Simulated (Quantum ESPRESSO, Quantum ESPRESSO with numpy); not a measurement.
```json
{"subject": "Carriers in ZnS (2H polytype, cell built by hand)", "lattice_ang": [[3.7779, 0.0, 0.0], [-1.8889, 3.2717, 0.0], [0.0, 0.0, 6.2012]], "atoms": [["Zn", 0.3333, 0.6667, 0.0004], ["Zn", 0.6667, 0.3333, 0.5004], ["S", 0.3333, 0.6667, 0.3746], ["S", 0.6667, 0.3333, 0.8746]], "method": "DFT PBEsol, scalar-relativistic, plane waves, GBRV ultrasoft pseudopotentials", "program": "Quantum ESPRESSO 7.5 and Quantum ESPRESSO with numpy post-processing", "settings_of_one_run": "cutoff 45 Ry, 9×9×4 k-mesh, fixed occupations, SCF threshold 1.00e-11 Ry", "cost": "6 runs, 5.2 min in all on 4 MPI ranks of Intel Xeon at 2.70GHz, shared host (the runs of this entry)", "notes": "Semilocal functionals usually give gaps that are too small, and light masses that are too light along with them. The cell was built by hand with ideal stacking and relaxed free-standing, without a substrate.", "results": {"gap": "2.165 eV, direct", "valence_band_maximum": "Γ", "conduction_band_minimum": "Γ", "electron_masses_m": "0.156, 0.18, 0.18", "hole_masses_along_100_from_the_top_branch_down_m": "1.53, 0.172, 1.3", "hole_masses_along_001_from_the_top_branch_down_m": "1.52, 1.52, 0.142", "seebeck_coefficient_at_300_k_p_type_1e19_cm_minus3_x_y_z": "362, 362, 373 µV/K"}}
```

[Launcher and loader lines and one remark on files are left out of these logs.]

[Logs are printed without paths, hosts, clocks, repeated set-up lines and the standing remarks that a program may print on its own settings, such as how far it seeks lower states.]

[Hosts, paths, dates, database ids (printed as entryN), source tags and the programs' standing remarks are cut or masked in the printed files.]
